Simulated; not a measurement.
# CePbSe3 (model cell, started as cubic perovskite with Ce in the octahedra): following an unstable mode, part 2 of 2

Aim: this structure of CePbSe3 (model cell, started as cubic perovskite with Ce in the octahedra) is to be tested for unstable modes, and one is followed downhill.

DFT PBE, scalar-relativistic, plane waves, PAW; PAW set soft_1.

So far. Step 5 (Energy along the mode, all amplitudes (two of the runs …): The lowest of the steps tried is the last one, at 0.6 Å, 134 meV/atom below the parent; the bottom of the well need not coincide with a step. Step 7 (The new phase in its own primitive cell): The largest force component left is 0.74 meV/Å and the pressure is 0.001 GPa, within the tolerances set. The cell now holds 31.75 Å³/atom. The relaxed cell has a, b, c = 7.852, 10.653, 7.592 Å (conventional setting).

The structure was built from a prototype and need not be the compound's stable phase.

In doubt: the program warns that the response may not be converged on this k-mesh (step 8), which bears on the force constants and all frequencies.

## (8) Modes of the new phase, k-mesh 4×4×4, occupations fixed

A relaxed structure may still be a saddle point, so its zone-centre modes are computed. The response to a homogeneous field gives the Born charges and the dielectric tensor.

input.yaml reads:

```yaml
crystal:
  lattice:
    - [-3.9261748821, 5.3264553692, 3.796133127]
    - [3.9261748821, -5.3264553692, 3.796133127]
    - [3.9261748821, 5.3264553692, -3.796133127]
  atoms:
    - { symbol: Pb, position: [0.6928751073, 0.4428751073, 0.25] }
    - { symbol: Pb, position: [0.3071248927, 0.5571248927, 0.75] }
    - { symbol: Ce, position: [0.5, 0.0, 0.5] }
    - { symbol: Ce, position: [0.0, 0.0, 0.0] }
    - { symbol: Se, position: [0.3261534616, 0.5, 0.3261534616] }
    - { symbol: Se, position: [0.6738465384, 0.5, 0.6738465384] }
    - { symbol: Se, position: [0.6738465384, 0.0, 0.1738465384] }
    - { symbol: Se, position: [0.3261534616, 0.0, 0.8261534616] }
    - { symbol: Se, position: [0.8857075014, 0.1357075014, 0.75] }
    - { symbol: Se, position: [0.1142924986, 0.8642924986, 0.25] }
kpoints:
  mp_grid: { grid: [4, 4, 4] }
hamiltonian:
  xc: pbe
  pseudopotentials: { kind: paw, paw: { folder: soft_1 } }
scf:
  occupations: { method: fixed }
output:
  eigenvalues: true
phonons:
  method: dfpt
  dielectric: true
  rigid_motions: translations
```

The run is started by

```sh
$ dft run input.yaml --threads 4 --pin off --max-ram 16384MiB --backend cpu --events-out ev --progress --plain --runs-dir out
```

Elapsed: 12 min, on 4 threads of Arm Neoverse V2, shared host; peak memory 8 GiB; 47 min of CPU time.

Numbers from this step:

```yaml
sum_rule_residual_before_enforcement: 1.37e-4 eV/Å²
miss_of_the_charge_sum_rule: 0.03750 e
estimated_error_of_the_dielectric_tensor: 0.05515
estimated_error_of_the_born_charges: 0.1087 e
point_group: mmm
highest_optical_mode_at_the_zone_centre_no_lo_to_term: 197.2 cm⁻¹
lowest_optical_zone_centre_mode: -21.61 cm⁻¹
mean_high_frequency_dielectric_constant: 12.87
largest_born_charge_third_of_the_trace: 5.696 e
top_of_the_zone_centre_spectrum_with_the_field: 215.4 cm⁻¹
```

Without the LO-TO term. Patterns of degenerate modes are one choice out of their space. Modes at Γ, with each element's share of the kinetic energy (negative means imaginary):

| mode | frequency (cm⁻¹) | symmetry | Pb % | Ce % | Se % |
| --- | --- | --- | --- | --- | --- |
| 1 | -21.6 | B3u | 36 | 9 | 56 |
| 2 | 0.0 | acoustic | 35 | 24 | 41 |
| 3 | 0.0 | acoustic | 35 | 24 | 41 |
| 4 | 0.0 | acoustic | 35 | 24 | 41 |
| 5 | 34.2 | B2g | 64 | 0 | 36 |
| 6 | 43.0 | B3g | 92 | 0 | 8 |
| 7 | 48.7 | B2u | 26 | 49 | 25 |
| 8 | 53.0 | B1u | 53 | 22 | 25 |
| 9 | 53.7 | Ag | 96 | 0 | 4 |
| 10 | 58.1 | B3u | 23 | 22 | 56 |
| 11 | 59.4 | B2g | 31 | 0 | 69 |
| 12 | 69.6 | B3u | 6 | 13 | 81 |
| 13 | 71.3 | Au | 0 | 7 | 93 |
| 14 | 75.6 | B1g | 0 | 0 | 100 |
| 15 | 78.6 | B1u | 0 | 35 | 65 |
| 16 | 82.6 | B2u | 36 | 2 | 62 |
| 17 | 84.1 | B3g | 8 | 0 | 92 |
| 18 | 90.0 | Ag | 0 | 0 | 100 |
| 19 | 101.7 | B2g | 5 | 0 | 95 |
| 20 | 102.3 | B1u | 11 | 4 | 85 |
| 21 | 114.3 | Ag | 4 | 0 | 96 |
| 22 | 136.7 | B3g | 0 | 0 | 100 |
| 23 | 141.5 | B1u | 1 | 85 | 15 |
| 24 | 142.8 | Au | 0 | 93 | 7 |
| 25 | 144.5 | B2u | 0 | 35 | 65 |
| 26 | 149.9 | B2u | 2 | 90 | 8 |
| 27 | 155.6 | B1g | 0 | 0 | 100 |
| 28 | 174.2 | B3u | 0 | 33 | 67 |
| 29 | 181.2 | B1u | 0 | 30 | 70 |
| 30 | 197.2 | B3g | 0 | 0 | 100 |

Displacements in mode 1 (-21.6 cm⁻¹), the largest set to 1:
```
Pb1 -0.56  0.00  0.00
Pb2 -0.56  0.00  0.00
Ce3  0.34  0.00  0.00
Ce4  0.34  0.00  0.00
Se5 -0.06  0.00  0.38
Se6 -0.06  0.00  0.38
Se7 -0.06  0.00 -0.38
Se8 -0.06  0.00 -0.38
Se9  1.00  0.00  0.00
Se10 1.00  0.00  0.00
```

Displacements in mode 29 (181.2 cm⁻¹), the largest set to 1:
```
Pb1  0.00  0.00  0.03
Pb2  0.00  0.00  0.03
Ce3  0.00 -0.28  0.83
Ce4  0.00  0.28  0.83
Se5 -1.00  0.00 -0.77
Se6 -1.00  0.00 -0.77
Se7  1.00  0.00 -0.77
Se8  1.00  0.00 -0.77
Se9  0.00  0.00 -0.01
Se10 0.00  0.00 -0.01
```

Optical modes at the zone centre, without and with the macroscopic field of the longitudinal modes; each column is sorted by frequency, so a row need not hold one and the same mode. Modes with and without the field, by row:

| rank among optical modes | no field (cm⁻¹) | q along (1, 0, 0) (cm⁻¹) | q along (0, 1, 0) (cm⁻¹) | q along (0, 0, 1) (cm⁻¹) |
| --- | --- | --- | --- | --- |
| 1 | -21.6 | -16.5 | -21.6 | -21.6 |
| 2 | 34.2 | 34.2 | 34.2 | 34.2 |
| 3 | 43 | 43 | 43 | 43 |
| 4 | 48.7 | 48.7 | 48.8 | 48.7 |
| 5 | 53 | 53 | 53 | 53.7 |
| 6 | 53.7 | 53.7 | 53.7 | 57.3 |
| 7 | 58.1 | 59.4 | 58.1 | 58.1 |
| 8 | 59.4 | 59.5 | 59.4 | 59.4 |
| 9 | 69.6 | 71.3 | 69.6 | 69.6 |
| 10 | 71.3 | 75.6 | 71.3 | 71.3 |
| 11 | 75.6 | 78.6 | 75.6 | 75.6 |
| 12 | 78.6 | 82.6 | 78.6 | 82.6 |
| 13 | 82.6 | 84.1 | 84.1 | 84.1 |
| 14 | 84.1 | 85.7 | 90 | 84.6 |
| 15 | 90 | 90 | 92.7 | 90 |
| 16 | 101.7 | 101.7 | 101.7 | 101.7 |
| 17 | 102.3 | 102.3 | 102.3 | 110.3 |
| 18 | 114.3 | 114.3 | 114.3 | 114.3 |
| 19 | 136.7 | 136.7 | 136.7 | 136.7 |
| 20 | 141.5 | 141.5 | 141.5 | 142.8 |
| 21 | 142.8 | 142.8 | 142.8 | 143.7 |
| 22 | 144.5 | 144.5 | 148 | 144.5 |
| 23 | 149.9 | 149.9 | 155.6 | 149.9 |
| 24 | 155.6 | 155.6 | 174.2 | 155.6 |
| 25 | 174.2 | 181.2 | 181.2 | 174.2 |
| 26 | 181.2 | 197.2 | 196.9 | 197.2 |
| 27 | 197.2 | 215.4 | 197.2 | 210.2 |

Born charge (rows field, columns displacement) (e), principal values of the symmetric part by kind of site:

| atom | atoms with these values | low | middle | high | mean |
| --- | --- | --- | --- | --- | --- |
| Pb1 | 2 | 2.81 | 3.51 | 3.93 | 3.41 |
| Ce3 | 2 | 4.96 | 5.40 | 6.73 | 5.70 |
| Se5 | 4 | -4.94 | -2.08 | -1.92 | -2.98 |
| Se9 | 2 | -5.60 | -2.80 | -1.05 | -3.15 |

In full for Pb1:

```
3.93 0.00 0.00
0.00 2.81 0.00
0.00 0.00 3.51
```

High-frequency dielectric tensor:

```
12.56  0.00  0.00
 0.00 13.70  0.00
 0.00  0.00 12.36
```

Transverse modes; imaginary modes are left out. Infrared lines, with heights relative to the strongest:

| position (cm⁻¹) | lines merged | relative intensity |
| --- | --- | --- |
| 34 | 1 | 0.0 |
| 43 | 1 | 0.0 |
| 49 | 1 | 0.1 |
| 53 | 1 | 7.4 |
| 54 | 1 | 0.0 |
| 58 | 1 | 4.5 |
| 59 | 1 | 0.0 |
| 70 | 1 | 24 |
| 71 | 1 | 0.0 |
| 76 | 1 | 0.0 |
| 79 | 1 | 12 |
| 83 | 1 | 29 |
| 84 | 1 | 0.0 |
| 90 | 1 | 0.0 |
| 102 | 2 | 14 |
| 114 | 1 | 0.0 |
| 137 | 1 | 0.0 |
| 142 | 1 | 5.8 |
| 143 | 1 | 0.0 |
| 144 | 1 | 77 |
| 150 | 1 | 39 |
| 156 | 1 | 0.0 |
| 174 | 1 | 100 |
| 181 | 1 | 65 |
| 197 | 1 | 0.0 |

Before it was imposed, the acoustic sum rule was missed by 1.4e-4 eV/Å² and the charge sum rule by 0.038 e. The charge miss is large and points to the mesh or the basis. The lowest optical mode is imaginary, 21.6i cm⁻¹, so the energy falls along it.

The log warns of the k mesh: “the force constants stand on the 4×4×4 k-mesh, whose period is 12.51 times the interband length at k = (-0.5000, -0.5000, -0.5000), direct gap 0.995 eV, under 14: take them and everything formed from them as unconverged”.

## (9) The phases reached

The phases reached along the modes that were followed are set side by side.

Energies are those of the first relaxation, on the mesh of the frozen mode; space group, volume and gap are those of the last relaxation. Phases, by row:

| mode frozen in | space group | energy from parent (meV/atom) | volume (Å³/atom) | gap on mesh (eV) | lowest zone-centre optical mode (cm⁻¹) | largest shift (Å) |
| --- | --- | --- | --- | --- | --- | --- |
| parent | Pm-3m | 0 | 33.49 | 0.207 | – | – |
| q = (0, -0.5, -0.5), 101i cm⁻¹ | P4/mbm | -198.9 | 31.32 | 0.504 | -67.2 | 0.976 |
| q = (-0.5, -0.5, -0.5), 99i cm⁻¹ | I4/mcm | -200.3 | 31.35 | 0.726 | -71.5 | 0.977 |
| q = (-0.5, -0.5, -0.5), 99i cm⁻¹ | R-3c | -255.4 | 31.39 | 0.703 | -65.5 | 0.884 |
| q = (-0.5, -0.5, -0.5), 99i cm⁻¹ | Imma | -292.1 | 31.75 | 0.653 | -21.6 | 1.031 |

## (10) Results

| Property | Result |
| --- | --- |
| unstable mode of the parent | q = (-0.5, -0.5, -0.5), 99i cm⁻¹ |
| depth at the lowest point sampled | 134 meV/atom |
| largest atomic shift at that point | 0.6 Å |
| space group reached (within 0.01 Å) | Imma |
| energy gained over the parent (first relaxation, on the mesh of the frozen mode) | 292 meV/atom |
| volume per atom, phase reached | 31.8 Å³ |
| gap on the k-mesh, phase reached | 0.653 eV |
| lowest optical zone-centre mode, phase reached | -21.6 cm⁻¹ |
| highest optical mode at the zone centre (no LO-TO term), phase reached | 197 cm⁻¹ |

Along this mode the structure falls into Imma, 292 meV/atom below the parent. At the parent's cell the well is 133.7 meV/atom deep on the steps tried, with its lowest point at a shift of 0.6 Å. That is the last step tried, so the steps alone don't bracket the bottom of the well. Relaxing atoms and cell changes the gain by +158.33 meV/atom against the lowest step (energies at zero smearing). The new phase still has an imaginary mode at the zone centre of its cell, so it is a saddle point on the way to a lower structure. Of the 4 patterns followed to their end from this parent, this one reaches the lowest energy. Each path keeps the symmetry of its pattern, so a lower phase may lie along a pattern not tried. With the field response the log warns that the k mesh is coarse for the force constants too, so the frequencies may not be converged. The phonon runs are without spin polarisation, although Ce often carries a moment. The 4f shell is treated without a U, so valence and screening may be off. Spin-orbit coupling is left out, which can matter for the heavy elements here. The starting cell was built on a prototype and not taken from a measurement, so the phase need not exist.

[Logs are printed without paths, hosts, clocks, repeated set-up lines and the standing remarks that a program may print on its own settings, such as how far it seeks lower states.]

[Hosts, paths, dates, database ids (printed as entryN), source tags and the programs' standing remarks are cut or masked in the printed files.]
